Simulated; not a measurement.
# What TaInS3 (model cell, started as cubic perovskite with Ta in the octahedra) distorts into, part 2 of 3

Wanted: the energy along a soft mode of TaInS3 (model cell, started as cubic perovskite with Ta in the octahedra) and the structure at the end.

DFT PBE, scalar-relativistic, plane waves, PAW; PAW set soft_1.

So far, highest frequency on the path or at a solved wavevector (cm⁻¹): step 2 (the dispersion) 477. Also lowest frequency on the path (cm⁻¹): step 2 -101.

The structure was built from a prototype and need not be the compound's stable phase.

### Step 6. Relaxation from the frozen mode

Starting from the lowest point found, all atoms and the cell are let go, so that strain and other modes of the same symmetry can join in.

File input.yaml:

```yaml
crystal:
  lattice:
    - [4.8575955774, 4.8575955774, 0.0]
    - [4.8575955774, 0.0, 4.8575955774]
    - [4.8575955774, 0.0, -4.8575955774]
  atoms:
    - { symbol: In, position: [0.0, 0.0, 1.0] }
    - { symbol: In, position: [0.0, 0.5, 0.5] }
    - { symbol: Ta, position: [0.5, 0.25, 0.75] }
    - { symbol: Ta, position: [0.5, 0.75, 0.25] }
    - { symbol: S, position: [0.5, 0.0, 1.0] }
    - { symbol: S, position: [0.5, 0.5, 0.5] }
    - { symbol: S, position: [-0.0082345266, 0.0041172633, 0.5041172633] }
    - { symbol: S, position: [0.0082345266, 0.4958827367, -0.0041172633] }
    - { symbol: S, position: [0.5, -0.0041172633, 0.4958827367] }
    - { symbol: S, position: [0.5, 0.5041172633, 0.0041172633] }
kpoints:
  mp_grid: { grid: [8, 8, 8] }
hamiltonian:
  xc: pbe
  pseudopotentials: { kind: paw, paw: { folder: soft_1 } }
scf:
  occupations: { method: methfessel_paxton, width: 0.2 }
output:
  forces: true
  stress: true
  eigenvalues: true
  write_density: true
  write_potential: true
  elf: true
  volumetric_format: npy
relax:
  adjacent_minimum: "off"
  f_tol: 0.002
  max_steps: 120
  cell: { stress_tol: 0.03 }
```

Started as:

```sh
$ dft run input.yaml --threads 4 --pin off --max-ram 16384MiB --backend cpu --events-out ev --progress --plain --runs-dir out
```

Numbers of over 12 decimals in the logs are rounded to 6 here.

The log of the run:

```text
[...]
Crystal: 10 atoms, lattice volume = 229.242 Å³
Basis set: ecut = 420 eV, 4477 PW (Γ), exchange–correlation on 96×96×96 points (8 copies of the dense FFT grid, shifted against one another)
Bands: 54, of which v1, the nominal top of the filled ones, is band 44 counted from 1 (43 counted from 0)
Symmetry: 16 space group operations
[...]
k-points: 59 of 512
[...]
SCF iter   1: F=—  HF=-36480.868214 eV  |F-HF|=—  |Δ(HF+E_count)|=         —  Δρ=2.59e-2  dr2=1.44e0  ethr=3.10e-3  ⟨swp⟩=6.3  Hψ=12620  notcnv=0
[...]
SCF iter   8: F=-36480.465739 eV  HF=-36480.465739 eV  |F-HF|=3.41e-8  |Δ(HF+E_count)|=   6.72e-7  S|Δr|=    0.00e0  Δρ=4.65e-6  dr2=5.08e-8  ethr=1.14e-10  ⟨swp⟩=16.3  Hψ=27805  notcnv=0
SCF 1 converged in 8 iterations: F = -36480.465739 eV  dr2 = 5.08e-8
[...]
relax step   1: F+E_penalty+E_count = -36480.46573886 eV  Δ(F+E_penalty+E_count) = +0.000e0 eV  max|allowed force component| = 1.833e-2 eV/Å  Δτ_max = 0.0000 Å  P = +0.070 GPa  Ω = 229.242 Å³  (8 SCF iters, dr2 threshold 1.00e-7 eV, accepted)
Crystal: 10 atoms, lattice volume = 229.503 Å³
[...]
SCF iter   5: F=-36480.465891 eV  HF=-36480.465891 eV  |F-HF|=3.65e-9  |Δ(HF+E_count)|=   2.55e-8  S|Δr|=    0.00e0  Δρ=2.11e-6  dr2=1.87e-8  ethr=3.36e-11  ⟨swp⟩=8.2  Hψ=22593  notcnv=0
the search or the solves at the SCF's close seem to have found levels that the self-consistency loop had missed (the run counts 1). By its estimate they hold under 1e-12 electrons; where the run keeps them, the occupations were computed again with them
SCF 2 converged in 5 iterations: F = -36480.465891 eV  dr2 = 1.87e-8
[...]
relax step   2: F+E_penalty+E_count = -36480.46589105 eV  Δ(F+E_penalty+E_count) = -1.522e-4 eV  max|allowed force component| = 1.575e-2 eV/Å  Δτ_max = 0.0013 Å  P = -0.016 GPa  Ω = 229.503 Å³  energy of the carried Pulay correction = -3.573e-5 eV  (5 SCF iters, dr2 threshold 2.96e-8 eV, accepted)
Crystal: 10 atoms, lattice volume = 229.530 Å³
Basis set: ecut = 420 eV, 4509 PW (Γ), exchange–correlation on 96×96×96 points (8 copies of the dense FFT grid, shifted against one another)
[...]
SCF iter   5: F=-36480.465983 eV  HF=-36480.465983 eV  |F-HF|=7.48e-9  |Δ(HF+E_count)|=   5.33e-8  S|Δr|=    0.00e0  Δρ=1.91e-6  dr2=1.37e-8  ethr=1.76e-11  ⟨swp⟩=8.5  Hψ=23150  notcnv=0
SCF 3 converged in 5 iterations: F = -36480.465983 eV  dr2 = 1.37e-8
relax step   3: F+E_penalty+E_count = -36480.46598318 eV  Δ(F+E_penalty+E_count) = -9.213e-5 eV  max|allowed force component| = 5.738e-3 eV/Å  Δτ_max = 0.0022 Å  P = -0.011 GPa  Ω = 229.530 Å³  energy of the carried Pulay correction = -3.946e-5 eV  (5 SCF iters, dr2 threshold 1.55e-8 eV, accepted)
[...]
relax step   4: F+E_penalty+E_count = -36480.46599577 eV  Δ(F+E_penalty+E_count) = -1.259e-5 eV  max|allowed force component| = 3.623e-4 eV/Å  Δτ_max = 0.0010 Å  P = -0.003 GPa  Ω = 229.528 Å³  energy of the carried Pulay correction = -3.917e-5 eV  (6 SCF iters, dr2 threshold 2.06e-9 eV, accepted)
[...]
SCF iter   5: F=-36480.466037 eV  HF=-36480.466037 eV  |F-HF|=7.28e-12  |Δ(HF+E_count)|=    0.00e0  S|Δr|=    0.00e0  Δρ=8.02e-8  dr2=2.40e-11  ethr=1.00e-12  ⟨swp⟩=9.7  Hψ=16803  notcnv=0
SCF 5 converged in 5 iterations: F = -36480.466037 eV  dr2 = 2.40e-11
relax step   5: F+E_penalty+E_count = -36480.46603672 eV  Δ(F+E_penalty+E_count) = -4.095e-5 eV  max|allowed force component| = 3.604e-4 eV/Å  Δτ_max = 0.0000 Å  P = -0.003 GPa  Ω = 229.528 Å³  stress off target by 3.18e-3 GPa  SCF on the basis re-selected at this cell (its energy is not comparable with the rows above)  (5 SCF iters)
basis re-selected at this cell: Δ(F+E_penalty+E_count) = -4.095e-5 eV, ΔP = +0.000 GPa vs the last step (what re-selecting the basis moved, of the pressure what is left beyond the Pulay correction that the steps carried, after the strain that the cell walked since its last selection, with what the two solves' SCF thresholds leave and, on support functions, any second-order correction that the steps lacked; it is no m [...]
SCF converged after 5 iterations
[...]
Free energy (F): -36480.466037 eV
[...]
Internal energy: -36480.476900 eV  (E = F + TS)
E sigma→0 (E₀):  -36480.468753 eV
Entropy (-TS):   0.010863 eV (1.086 meV/atom)
Fermi energy:    7.660133 eV
[...]
--- Forces (eV/Å), atoms counted from 1 ---
  atom   1  In     0.00000000    -0.00000000     0.00000000
  atom   2  In    -0.00000000    -0.00000000     0.00000000
  atom   3  Ta     0.00000000     0.00000000     0.00000000
  atom   4  Ta     0.00000000     0.00000000     0.00000000
  atom   5  S      0.00000000     0.00000000     0.00000000
  atom   6  S      0.00000000     0.00000000    -0.00000000
  atom   7  S     -0.00000000     0.00036042     0.00000000
  atom   8  S     -0.00000000    -0.00036042     0.00000000
  atom   9  S      0.00036042     0.00000000     0.00000000
  atom  10  S     -0.00036042    -0.00000000     0.00000000
  max |Σ_I F_I| component: 3.20e-18 eV/Å
--- Stress (GPa, compression-positive) ---
       -0.003176       0.000000       0.000000
       -0.000000      -0.003176       0.000000
        0.000000       0.000000      -0.001743
  P = ⅓ Tr σ = -0.0027 GPa (-0.027 kbar)
--- Band table (eV; the first three rows and the last of 59) ---
  k-point 0: bands = [... 40 lower, 6.8297, 7.1356, 7.2077, 7.2077, 7.7548, 7.7548, 7.8161, 9.6164, ... 6 higher]
  k-point 1: bands = [... 40 lower, 6.6683, 7.4143, 7.5127, 7.5351, 7.7291, 7.7419, 7.8387, 9.8668, ... 6 higher]
  k-point 2: bands = [... 40 lower, 6.5666, 7.2994, 7.3251, 7.4655, 8.1973, 8.2139, 8.2475, 9.5647, ... 6 higher]
  k-point 58: bands = [... 40 lower, 6.7639, 6.7639, 7.2634, 7.2634, 8.9023, 8.9023, 9.9782, 9.9782, ... 6 higher]
--- Relaxed structure (4 steps of the walk, 4 accepted, 1 SCFs on fresh bases) ---
  F+E_penalty+E_count = -36480.46603672 eV   max|allowed force component| = 3.604e-4 eV/Å   (the final SCF, on the basis selected at the relaxed cell)
  cell:  # Å, volume = 229.5277 Å³
    - [4.861643, 4.861643, 0.0]
    - [4.861643, 0, 4.855556]
    - [4.861643, 0, -4.855556]
  atoms:
    - { symbol: In, position: [0, 0.0, 1.0] }
    - { symbol: In, position: [0, 0.5, 0.5] }
    - { symbol: Ta, position: [0.5, 0.250000, 0.750000] }
    - { symbol: Ta, position: [0.5, 0.750000, 0.250000] }
    - { symbol: S, position: [0.5, -1.1102230246251565e-16, 1.000000] }
    - { symbol: S, position: [0.5, 0.500000, 0.500000] }
    - { symbol: S, position: [-0.00916628, 0.00458314, 0.504583] }
    - { symbol: S, position: [0.00916628, 0.495417, -0.00458314] }
    - { symbol: S, position: [0.5, -0.00458314, 0.495417] }
    - { symbol: S, position: [0.5, 0.504583, 0.00458314] }
```

Run time: 57 s. Hardware: 4 threads of Arm Neoverse V1, shared host; peak memory 0.98 GiB; 3.7 min of CPU time.

Little changed from the start: no atom moved by 0.005 Å and no cell edge by 0.1 %.

This step gave:

- pressure: -0.002699 GPa
- volume per atom: 22.95 Å³

Valence density in the ac plane of the conventional cell at fractional y = 0.000, with atoms of In and Ta and S within 0.2 Å of it. It is the smooth field of the valence electrons, not physical close to the nuclei.

Ten steps, logarithmic in the rise over the least value, from '_' (0.02 × 1e0 e/Å³) to '@' (9.11 × 1e0 e/Å³), each cell a mean:
```
________....::++%%%%%%##==::....______
________....::--**##**++::....________
......____....::--====--::..______....
==--::..____..--======--::..____..--==
%%##==::....::==++++++==--..__..--**%%
@@%%++::....--==++--==++--::....==##@@
@@%%++::....::==++==++++--......--##@@
##++--..__..::--++++++==::..__..::==**
--::....____..::--====--::..____..::--
....______....::==++++--::..________..
________....::==##%%##**--......______
________..::--**%%%%%%##==::....______
________....::++%%%%%%##==::....______
________....::--**##**++::....________
......____....::--====--::..______....
==--::..____..--======--::..____..--==
%%##==::....::==++++++==--..__..--**%%
@@%%++::....--==++--==++--::....==##@@
@@%%++::....::==++==++++--......--##@@
##++--..__..::--++++++==::..__..::==**
--::....____..::--====--::..____..::--
..________....::==++++--::..________..
________....::==##%%##**--......______
________..::--**%%%%%%##==::....______
```
Columns run along a (6.9 Å), rows up along c (9.7 Å), edges of the conventional cell, whose origin can differ from the input's. Atoms in or near the plane, at fractional coordinates: In at (0.00, 0.75), In at (0.00, 0.25), Ta at (0.50, 0.00), Ta at (0.50, 0.50), S at (0.50, 0.75), S at (0.50, 0.25).

ELF in the ac plane of the conventional cell at fractional y = 0.000, with atoms of In and Ta and S within 0.2 Å of it. It is the smooth field of the valence electrons, not physical close to the nuclei.

Values, 13 rows by 16 columns, each cell a mean:
```
0.05 0.04 0.06 0.11 0.15 0.14 0.44 0.61 0.57 0.57 0.21 0.14 0.13 0.07 0.04 0.05
0.27 0.22 0.14 0.07 0.09 0.21 0.37 0.47 0.49 0.42 0.28 0.12 0.07 0.11 0.19 0.25
0.14 0.25 0.28 0.16 0.18 0.61 0.80 0.60 0.51 0.77 0.73 0.32 0.12 0.24 0.28 0.17
0.08 0.20 0.29 0.17 0.21 0.67 0.80 0.44 0.31 0.71 0.78 0.36 0.14 0.26 0.27 0.10
0.29 0.27 0.19 0.09 0.10 0.31 0.54 0.62 0.62 0.59 0.42 0.16 0.08 0.15 0.24 0.28
0.10 0.07 0.06 0.09 0.13 0.13 0.32 0.55 0.56 0.44 0.17 0.13 0.11 0.07 0.06 0.09
0.02 0.03 0.06 0.12 0.17 0.18 0.58 0.55 0.40 0.68 0.29 0.16 0.15 0.08 0.04 0.02
0.15 0.11 0.07 0.08 0.11 0.13 0.26 0.46 0.49 0.35 0.15 0.12 0.09 0.07 0.09 0.14
0.27 0.28 0.23 0.11 0.12 0.41 0.67 0.71 0.70 0.71 0.54 0.20 0.09 0.18 0.27 0.28
0.05 0.18 0.30 0.18 0.22 0.69 0.80 0.35 0.19 0.68 0.79 0.38 0.14 0.26 0.26 0.06
0.20 0.27 0.26 0.14 0.15 0.53 0.78 0.71 0.66 0.78 0.66 0.26 0.11 0.22 0.29 0.22
0.22 0.17 0.10 0.07 0.09 0.16 0.28 0.42 0.44 0.34 0.19 0.11 0.08 0.08 0.14 0.21
0.03 0.03 0.06 0.12 0.16 0.16 0.52 0.59 0.49 0.64 0.25 0.15 0.14 0.08 0.04 0.03
```
Columns run along a (6.9 Å), rows up along c (9.7 Å), edges of the conventional cell, whose origin can differ from the input's. Atoms in or near the plane, at fractional coordinates: In at (0.00, 0.75), In at (0.00, 0.25), Ta at (0.50, 0.00), Ta at (0.50, 0.50), S at (0.50, 0.75), S at (0.50, 0.25).

Electrostatic potential energy in the ac plane of the conventional cell at fractional y = 0.000, with atoms of In and Ta and S within 0.2 Å of it. With pseudopotentials it is smooth inside the atoms' cores, unlike the true potential.

Values in eV, 13 rows by 16 columns, each cell a mean:
```
 12  12  12  12  10   2 -18 -37 -40 -27  -3   8  11  12  12  12
  3   6  10  11  11   9   4  -2  -4   2   8  11  11  10   8   4
-27 -20   0   9  11   9  -6 -25 -27 -15   6  11  10   5 -13 -26
-30 -25  -4   9  11   8 -12 -30 -29 -23   4  11  10   3 -18 -29
 -6   1   8  11  11  10   5  -2  -5   3   9  11  11   9   4  -4
 11  11  12  12  10   5 -10 -27 -30 -18   0   9  11  12  11  11
 12  12  12  12   9   0 -27 -45 -46 -38  -8   7  11  12  12  12
 10  10  11  12  11   6  -4 -18 -21 -10   3   9  11  12  11  10
-13  -5   6  10  11  10   4  -8 -11  -1   9  11  11   8  -1 -11
-30 -26  -5   8  11   8 -15 -32 -28 -26   3  11  10   3 -20 -30
-22 -14   2  10  11  10  -1 -18 -21  -8   7  11  11   6  -7 -21
  7   9  11  11  11   8   2  -7  -9  -2   6  10  11  11   9   8
 12  12  12  12   9   1 -23 -43 -44 -33  -6   7  11  12  12  12
```
Columns run along a (6.9 Å; values clipped at the 3rd and 97th percentile), rows up along c (9.7 Å), edges of the conventional cell, whose origin can differ from the input's. Atoms in or near the plane, at fractional coordinates: In at (0.00, 0.75), In at (0.00, 0.25), Ta at (0.50, 0.00), Ta at (0.50, 0.50), S at (0.50, 0.75), S at (0.50, 0.25).

The distorted start has space group I4/mcm; the relaxation ends in I4/mcm.

### Step 7. The new phase in its own primitive cell

The relaxed structure is symmetrised, reduced to its primitive cell and relaxed tightly, as its phonons need.

File input.yaml:

```yaml
crystal:
  lattice:
    - [-3.4377008335, 3.4377008335, 4.8555555232]
    - [3.4377008335, -3.4377008335, 4.8555555232]
    - [3.4377008335, 3.4377008335, -4.8555555232]
  atoms:
    - { symbol: In, position: [0.75, 0.75, 0.0] }
    - { symbol: In, position: [0.25, 0.25, 0.0] }
    - { symbol: Ta, position: [0.0, 0.5, 0.5] }
    - { symbol: Ta, position: [0.5, 0.0, 0.5] }
    - { symbol: S, position: [0.75, 0.25, 0.5] }
    - { symbol: S, position: [0.25, 0.75, 0.5] }
    - { symbol: S, position: [0.2454168593, 0.7454168593, 0.9908337187] }
    - { symbol: S, position: [0.7545831407, 0.2545831407, 0.0091662813] }
    - { symbol: S, position: [0.2545831407, 0.2454168593, 0.5] }
    - { symbol: S, position: [0.7454168593, 0.7545831407, 0.5] }
kpoints:
  mp_grid: { grid: [8, 8, 8] }
hamiltonian:
  xc: pbe
  pseudopotentials: { kind: paw, paw: { folder: soft_1 } }
scf:
  occupations: { method: methfessel_paxton, width: 0.2 }
output:
  forces: true
  stress: true
  eigenvalues: true
relax:
  adjacent_minimum: "off"
  f_tol: 0.001
  max_steps: 60
  cell: { stress_tol: 0.01 }
```

The log of the run:

```text
[...]
Crystal: 10 atoms, lattice volume = 229.528 Å³
Basis set: ecut = 420 eV, 4477 PW (Γ), exchange–correlation on 96×96×96 points (8 copies of the dense FFT grid, shifted against one another)
Bands: 54, of which v1, the nominal top of the filled ones, is band 44 counted from 1 (43 counted from 0)
Symmetry: 16 space group operations
[...]
k-points: 59 of 512
[...]
- { symbol: Ta, position: [0.0, 0.5, 0.5] }
    - { symbol: Ta, position: [0.5, 0.0, 0.5] }
    - { symbol: S, position: [0.75, 0.250000, 0.500000] }
    - { symbol: S, position: [0.250000, 0.75, 0.500000] }
    - { symbol: S, position: [0.245417, 0.745416859325, 0.99083371865] }
    - { symbol: S, position: [0.754583140675, 0.254583140675, 0.00916628] }
    - { symbol: S, position: [0.254583140675, 0.245417, 0.5] }
    - { symbol: S, position: [0.745416859325, 0.754583140675, 0.5] }
[key lines of the parts left out:]
SCF converged after 7 iterations
Free energy (F): -36480.466037 eV
Fermi energy:    7.660134 eV
P = ⅓ Tr σ = -0.0027 GPa (-0.027 kbar)
```

Elapsed: 24 s, on 4 threads; peak memory 0.97 GiB.

Little changed from the start: no atom moved by 0.005 Å and no cell edge by 0.1 %.

This step gave:

* pressure: -0.002702 GPa

The largest force component left is 0.25 meV/Å and the pressure is -0.003 GPa, within the tolerances set. The cell now holds 22.95 Å³/atom.

[end of part 2 of 3]

[Logs are printed without paths, hosts, clocks, repeated set-up lines and the standing remarks that a program may print on its own settings, such as how far it seeks lower states.]

[Hosts, paths, dates, database ids (printed as entryN), source tags and the programs' standing remarks are cut or masked in the printed files.]
